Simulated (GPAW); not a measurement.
# Alpha-Al2Se3 ferroelectric layer monolayer: simulated STM images

Aim: Tersoff-Hamann images of alpha-Al2Se3 ferroelectric layer monolayer at several biases.

Calculated with GPAW 26.7.0; GPAW, PAW setups; layer in a repeated cell with vacuum, relaxation of atoms and in-plane cell, in the first sound run; inputs show where later runs differ.

### 1. Starting point

The cell holds 5 atoms: 3 Se and 2 Al. Cell: a = 3.790 Å, b = 3.790 Å, c = 20.612 Å, α = 90.0°, β = 90.0°, γ = 120.0°. Vacuum lies along c.

### 2. Relaxing the atoms

The atoms are relaxed first, since the surface dipole, and with it the work function, follows the positions of the outer layers.

Input file run.py:

```python
import json
import numpy as np
from ase import Atoms
from ase.filters import FrechetCellFilter
from ase.optimize import BFGS
from gpaw import GPAW, PW

slab = Atoms(
    ['Se', 'Al', 'Se', 'Al', 'Se'],
    positions=[
        [0.00000, 0.00000, 7.00000],
        [-0.00000, 2.18816, 8.26999],
        [-0.00000, 2.18816, 10.67999],
        [1.89500, 1.09408, 12.36212],
        [0.00000, 0.00000, 13.61212]],
    cell=[[3.79, 0.0, 0.0], [-1.895, 3.28224, 0.0], [0.0, 0.0, 20.6121]],
    pbc=[True, True, True])

slab.calc = GPAW(mode=PW(600), xc='PBE', kpts={'size': (9, 9, 1), 'gamma': True},
                 occupations={'name': 'fermi-dirac', 'width': 0.05}, nbands='200%',
                 convergence={'density': 1e-05}, maxiter=200,
                 symmetry={'tolerance': 1e-3}, txt='slab.txt')
result = {}
# The in-plane cell is free; stress needs a cell that repeats along all three vectors
path = []
opt = BFGS(FrechetCellFilter(slab, mask=[1, 1, 0, 0, 0, 1]), maxstep=0.2)
opt.attach(lambda: path.append((slab.get_potential_energy(), slab.positions.tolist(), slab.get_forces().tolist())))
result['relaxed'] = bool(opt.run(fmax=0.02, steps=45))
result['path'] = path
result['cell'] = slab.cell.tolist()
print('in-plane lattice', slab.cell.cellpar().round(4)[[0, 1, 5]])
energy = slab.get_potential_energy()
fermi = slab.calc.get_fermi_level()
v = slab.calc.get_electrostatic_potential().mean((0, 1)) - fermi
n = slab.calc.get_pseudo_density().mean((0, 1))
L = slab.cell[2, 2]
z = np.arange(len(v)) * L / len(v)
low, high = slab.positions[:, 2].min(), slab.positions[:, 2].max()
below, above = np.interp([low - 4.8, high + 4.8], z, v)
slopes = [np.interp(x, z, np.gradient(v, z)) for x in (low - 4.8, high + 4.8)]
eps = np.array([[slab.calc.get_eigenvalues(k, s) for k in range(len(slab.calc.get_ibz_k_points()))]
                for s in range(slab.calc.get_number_of_spins())]) - fermi
top, bottom = eps[eps < 0].max(), eps[eps > 0].min()
dipole = slab.get_dipole_moment()[2]
print(f'energy {energy:.4f} eV, Fermi level {fermi:.4f} eV, dipole {dipole:.5f} e A')
print(f'potential 4.8 A off the faces, from the Fermi level: lower {below:.4f} eV, upper {above:.4f} eV')
print(f'slope of the potential there: lower {slopes[0]:.5f}, upper {slopes[1]:.5f} eV/A')
print(f'nearest levels on the mesh: {top:.4f} and {bottom:.4f} eV')
print('magnetic moment', round(slab.get_magnetic_moment(), 3))
result.update(energy=energy, fermi=fermi, dipole=dipole, below=below, above=above, slopes=slopes, edges=[top, bottom],
              z=z.tolist(), v=v.tolist(), n=n.tolist(), positions=slab.positions.tolist(),
              forces=slab.get_forces(apply_constraint=False).tolist(), moments=slab.get_magnetic_moments().tolist())
json.dump(result, open('result.json', 'w'))
```

Command:

```
$ OMP_NUM_THREADS=1 OPENBLAS_NUM_THREADS=1 python run.py
```

Log:

```text
Step          Energy          fmax
BFGS:    0      -21.900015        1.041679
BFGS:    1      -21.919837        0.897295
BFGS:    2      -21.987248        0.774330
BFGS:    3      -21.998243        0.715584
BFGS:    4      -22.027297        0.442088
BFGS:    5      -22.030694        0.327389
BFGS:    6      -22.037982        0.109924
BFGS:    7      -22.040214        0.072424
BFGS:    8      -22.040862        0.073843
BFGS:    9      -22.041282        0.073535
BFGS:   10      -22.041893        0.061786
BFGS:   11      -22.042476        0.038664
BFGS:   12      -22.042753        0.033127
BFGS:   13      -22.042820        0.024447
BFGS:   14      -22.042840        0.015054
in-plane lattice [  3.7898   3.7898 120.    ]
energy -22.0428 eV, Fermi level -0.0985 eV, dipole -0.19683 e A
potential 4.8 A off the faces, from the Fermi level: lower 4.4263 eV, upper 5.0855 eV
slope of the potential there: lower -0.13917, upper -0.13896 eV/A
nearest levels on the mesh: -0.8732 and 0.8667 eV
magnetic moment 0.0
```

The job ended after 8.4 min (1 thread of Intel Xeon Platinum 8488C (Sapphire Rapids), shared host; peak memory 0.4 GiB).

Numbers from this step:

* dipole along the normal: -0.1968 e·Å
* levels nearest the Fermi level on the mesh: -0.8732, 0.8667 eV from the Fermi level

The electrostatic potential energy of an electron (without an applied field's), less the Fermi level, planar mean oscillates, so the rows of the table below give means over windows of 1 Å about each position, cut where the curve ends. Its maxima inside the range that stand out by 2 % of the span (Å: eV): 7.9: -9.00, 9.6: 1.49, 11.5: -3.00, 12.8: -6.28, 15.8: 5.38. Its minima: 7.2: -17.1, 8.2: -9.89, 10.6: -14.5, 12.3: -8.34, 13.5: -15.0.

The electrostatic potential energy of an electron (without an applied field's), less the Fermi level, planar mean by z; means over each step:

```
z (Å)  electrostatic potential energy of an electron (without an applied field's), less the Fermi level, planar mean (eV)
    0                                                                                                                4.73
    1                                                                                                                4.62
    2                                                                                                                4.48
    3                                                                                                                4.34
    4                                                                                                                4.20
    5                                                                                                                3.98
    6                                                                                                                2.23
    7                                                                                                               -11.2
    8                                                                                                               -9.88
    9                                                                                                               -2.60
   10                                                                                                               -2.73
   11                                                                                                               -8.91
   12                                                                                                               -6.18
   13                                                                                                               -9.49
   14                                                                                                               -4.15
   15                                                                                                                4.87
   16                                                                                                                5.37
   17                                                                                                                5.26
   18                                                                                                                5.12
   19                                                                                                                4.98
   20                                                                                                                4.85
```

The pseudo valence density, planar mean oscillates, so the rows of the table below give means over windows of 0.5 Å about each position, cut where the curve ends. Its maxima inside the range that stand out by 2 % of the span (Å: e/Å³): 6.87: 0.305, 7.56: 0.377, 10.31: 0.302, 11.16: 0.340, 13.05: 0.378, 13.91: 0.300. Its minima: 7.21: 0.195, 9.10: 0.102, 10.65: 0.176, 12.20: 0.134, 13.57: 0.201.

Pseudo valence density, planar mean against z; means over each step:

```
z (Å)  pseudo valence density, planar mean (e/Å³)
  3.5                                      3.6e-5
  4.0                                      1.6e-4
  4.5                                      7.5e-4
  5.0                                     0.00340
  5.5                                      0.0155
  6.0                                      0.0660
  6.5                                       0.208
  7.0                                       0.255
  7.5                                       0.323
  8.0                                       0.269
  8.5                                       0.123
  9.0                                       0.104
  9.5                                       0.130
 10.0                                       0.235
 10.5                                       0.240
 11.0                                       0.300
 11.5                                       0.241
 12.0                                       0.150
 12.5                                       0.217
 13.0                                       0.345
 13.5                                       0.238
 14.0                                       0.258
 14.5                                       0.102
 15.0                                      0.0259
 15.5                                     0.00594
 16.0                                     0.00136
 16.5                                      3.2e-4
 17.0                                      7.4e-5
 17.5                                      1.7e-5
```

The relaxation lowered the energy of the cell by 0.143 eV (energies extrapolated to zero smearing; the optimiser's log prints free energies). The largest force left on a free atom is 0.015 eV/Å.

### 3. Plane waves, PBE

With the geometry fixed, the planar mean of the potential gives the vacuum level on each side.

This step: GPAW, PAW setups; slab in vacuum (GPAW 26.7.0).

The cell differs from the one that the last finished run ended in (c 20.612 → 20.272 Å).

Input file run.py:

```python
import json
import numpy as np
from ase import Atoms
from ase.dft.stm import STM
from gpaw import GPAW, PW

slab = Atoms(
    ['Se', 'Al', 'Se', 'Al', 'Se'],
    positions=[
        [-0.00000, 0.00000, 7.00000],
        [-0.00000, 2.18803, 8.13295],
        [-0.00000, 2.18803, 10.46756],
        [1.89489, 1.09402, 12.04588],
        [-0.00000, -0.00000, 13.27187]],
    cell=[[3.78978, 0.0, 0.0], [-1.89489, 3.28205, 0.0], [0.0, 0.0, 20.2719]],
    pbc=[True, True, False])

slab.calc = GPAW(mode=PW(400), xc='PBE', kpts={'size': (9, 9, 1), 'gamma': True},
                 occupations={'name': 'fermi-dirac', 'width': 0.05}, nbands='200%',
                 convergence={'density': 1e-05}, maxiter=200,
                 poissonsolver={'dipolelayer': 'xy'},
                 symmetry={'tolerance': 1e-3}, txt='slab.txt')
result = {}
energy = slab.get_potential_energy()
fermi = slab.calc.get_fermi_level()
v = slab.calc.get_electrostatic_potential().mean((0, 1)) - fermi
n = slab.calc.get_pseudo_density().mean((0, 1))
L = slab.cell[2, 2]
z = np.arange(len(v)) * L / len(v)
low, high = slab.positions[:, 2].min(), slab.positions[:, 2].max()
below, above = np.interp([low - 4.8, high + 4.8], z, v)
slopes = [np.interp(x, z, np.gradient(v, z)) for x in (low - 4.8, high + 4.8)]
eps = np.array([[slab.calc.get_eigenvalues(k, s) for k in range(len(slab.calc.get_ibz_k_points()))]
                for s in range(slab.calc.get_number_of_spins())]) - fermi
top, bottom = eps[eps < 0].max(), eps[eps > 0].min()
dipole = slab.get_dipole_moment()[2]
print(f'energy {energy:.4f} eV, Fermi level {fermi:.4f} eV, dipole {dipole:.5f} e A')
print(f'potential 4.8 A off the faces, from the Fermi level: lower {below:.4f} eV, upper {above:.4f} eV')
print(f'slope of the potential there: lower {slopes[0]:.5f}, upper {slopes[1]:.5f} eV/A')
print(f'nearest levels on the mesh: {top:.4f} and {bottom:.4f} eV')
print('magnetic moment', round(slab.get_magnetic_moment(), 3))
result.update(energy=energy, fermi=fermi, dipole=dipole, below=below, above=above, slopes=slopes, edges=[top, bottom],
              z=z.tolist(), v=v.tolist(), n=n.tolist(), positions=slab.positions.tolist(),
              forces=slab.get_forces(apply_constraint=False).tolist(), moments=slab.get_magnetic_moments().tolist())

# Images need the states of the whole zone, up to time reversal
slab.calc = slab.calc.fixed_density(symmetry={'point_group': False}, txt='states.txt', nbands='290%',
                                    convergence={'bands': 'CBM+1.3'})
stm = STM(slab)
result['stm'] = []
for bias in [-1.0, 1.0]:
    height = high + 4.0
    current = stm.get_averaged_current(bias, height)
    x, y, h = stm.scan(bias, current)
    i, f = divmod(height / L * stm.ldos.shape[2], 1)
    I = abs((1 - f) * stm.ldos[:, :, int(i)] + f * stm.ldos[:, :, int(i) + 1])
    print(f'bias {bias} V: mean current at 4.0 A {current:.4e}, corrugation {np.ptp(h):.4f} A')
    result['stm'].append(dict(bias=bias, current=current, h=(h - high).tolist(), I=I.tolist()))
json.dump(result, open('result.json', 'w'))
```

Log:

```text
energy -22.0061 eV, Fermi level -0.0198 eV, dipole -0.12045 e A
potential 4.8 A off the faces, from the Fermi level: lower 3.8766 eV, upper 5.6323 eV
slope of the potential there: lower -0.00009, upper 0.00013 eV/A
nearest levels on the mesh: -0.8488 and 0.8446 eV
magnetic moment 0.0
bias -1.0 V: mean current at 4.0 A 2.3763e-09, corrugation 17.4092 A
bias 1.0 V: mean current at 4.0 A 2.1464e-07, corrugation 0.1874 A
```

Run time: 76 s. Hardware: 1 thread; peak memory 0.38 GiB.

This step gave:

```
dipole along the normal                    : -0.1205 e·Å
levels nearest the Fermi level on the mesh : -0.8488, 0.8446 eV from the Fermi level
upper work function                        : 5.632 eV
lower work function                        : 3.877 eV
corrugation 1                              : 0.1874 Å
upper ionisation energy                    : 6.481 eV
```

The electrostatic potential energy of an electron (without an applied field's), less the Fermi level, planar mean oscillates, so the rows of the table below give means over windows of 1 Å about each position, cut where the curve ends. Its maxima inside the range that stand out by 2 % of the span (Å: eV): 7.7: -9.04, 9.4: 1.51, 11.3: -2.99, 12.6: -6.22, 18.5: 5.63. Its minima: 7.1: -17.0, 8.0: -9.91, 10.5: -14.6, 12.0: -8.30, 13.2: -14.9.

Electrostatic potential energy of an electron (without an applied field's), less the Fermi level, planar mean against z; means over each step:

z (Å), electrostatic potential energy of an electron (without an applied field's), less the Fermi level, planar mean (eV) and a bar from the least value:
```
        0        4.2 ############################
        1        3.9 ###########################
        2        3.9 ###########################
        3        3.9 ###########################
        4        3.9 ###########################
        5        3.7 ###########################
        6        0.8 ######################
        7      -13.0 
        8       -9.0 ######
        9       -0.9 ####################
       10       -5.8 ############
       11       -6.8 ##########
       12       -6.8 ##########
       13      -10.7 ####
       14       -0.6 ####################
       15        5.3 #############################
       16        5.6 ##############################
       17        5.6 ##############################
       18        5.6 ##############################
       19        5.6 ##############################
       20        5.5 ##############################
```

The pseudo valence density, planar mean oscillates, so the rows of the table below give means over windows of 1 Å about each position, cut where the curve ends. Its maxima inside the range that stand out by 2 % of the span (Å: e/Å³): 6.5: 0.301, 7.4: 0.383, 10.1: 0.298, 11.0: 0.336, 12.9: 0.376, 13.7: 0.297. Its minima: 7.0: 0.192, 8.9: 0.102, 10.6: 0.205, 12.0: 0.138, 13.3: 0.185.

Table of pseudo valence density, planar mean by z; means over each step:

```
z (Å)  pseudo valence density, planar mean (e/Å³)
    3                                      2.3e-5
    4                                      4.3e-4
    5                                     0.00820
    6                                       0.126
    7                                       0.284
    8                                       0.209
    9                                       0.114
   10                                       0.236
   11                                       0.271
   12                                       0.180
   13                                       0.293
   14                                       0.189
   15                                      0.0188
   16                                      9.5e-4
   17                                      4.7e-5
   18                                      2.4e-6
```

Tip height over the top atom over a1 and a2. Sample bias 1 V, constant current at the mean current 4.0 Å over the top atom.

Ten even steps from '0' (3.87 Å) to '9' (4.05 Å):
```
998887777777788899
889888888888889888
888888888888888888
888899999998888888
778899999988777777
778899999887766666
678899998876544445
678899988765433345
578899887543222234
678898876421000124
678888765310000135
778887754200000245
788887643200002346
889887643200023467
888887643211234678
898887644323446788
998887655445567888
998887766566778889
```
Columns: a1 from 0 to 0.944; rows upwards: a2 from 0 to 0.944.

Local density of states summed over the bias window over a1 and a2. Sample bias 1 V, constant height 4.0 Å over the top atom.

Ten even steps from '_' (1.58 × 1e-7 arbitrary) to '@' (2.50 × 1e-7 arbitrary):
```
@@%%%%%%####************####%%%%%%@@
%%%%%%%%##################%%%%%%%%%%
%%%%%%%%%%%%%%%%%%%%%%%%%%%%%%%%%%%%
######%%@@@@%%%%%%@@@@%%############
**####%%@@@@@@@@@@@@%%####**********
****##%%%%@@@@@@%%%%##****++======++
++**##%%%%@@@@%%%%##**++==--------==
++**##%%%%@@%%%%##**++==--::::::--==
==**##%%@@@@%%##**==--::........::--
++**##%%@@%%##**++--::..______..::--
++**##%%%%##**++==::..________..::==
**####%%####**==--..__________..--==
**##%%%%##**++--::..________..::--++
##%%%%%%##**==--::..______..::--==**
%%%%%%%%##**==--::........::--==**##
%%%%%%%%##**==----::::::----==**##%%
@@@@%%%%##**++====----====++**##%%%%
@@@@%%%%##****++++==++++****##%%%%@@
```
Columns: a1 from 0 to 0.944; rows upwards: a2 from 0 to 0.944.

The layer is gapped, so the Fermi level lies somewhere inside the gap, set by smearing and numerics, and these work functions are no property of the material; the band edges below the vacuum level are. The potential is flat to 1.3e-4 eV/Å where it is read, so the vacuum is wide enough. At -1 V the search found no usable constant-current contour near the set height, so the printed corrugation is no image; it is left out.

### 4. Summary of results

```
work function, upper and lower face (Fermi level placed in the gap by the smearing) : 5.632 and 3.877 eV
ionisation energy from the upper face (highest filled level on the mesh)            : 6.48 eV
electron affinity from the upper face (lowest empty Kohn-Sham level on the mesh)    : 4.79 eV
dipole along the normal                                                             : -0.120 e Å
corrugation at 1 V                                                                  : 0.187 Å
```

In words: At 1 V the tip height varies by 0.19 Å over the cell. Negative sample bias images filled states, positive bias empty ones. The two faces differ by 1.8 eV, the step that the slab's dipole makes (e p/(ε0 A) gives 1.8 eV), so the dipole layer is needed. The levels nearest the Fermi level on the mesh lie 1.69 eV apart, so the slab is gapped there: the smearing puts the Fermi level inside the gap, and from either face the ionisation energy is the work function plus 0.85 eV. Both are Kohn-Sham levels on the mesh, and semilocal gaps are too small, so the affinity tends to come out too large and the ionisation energy too small. The images are of Tersoff-Hamann type: an s-wave tip, no tip-sample forces, heights closer than in a microscope. The relaxation of atoms and cell ran in a fully periodic cell without the dipole layer, so the atoms of this polar layer felt a small spurious field. Biases count from a Fermi level whose place in the gap is arbitrary, so only their reach past the band edges has a meaning. The layer's cell and atoms come from the relaxation; spin-orbit coupling and temperature are left out.

[Logs are printed without paths, hosts, clocks, repeated set-up lines and the standing remarks that a program may print on its own settings, such as how far it seeks lower states.]

[Hosts, paths, dates, database ids (printed as entryN), source tags and the programs' standing remarks are cut or masked in the printed files.]
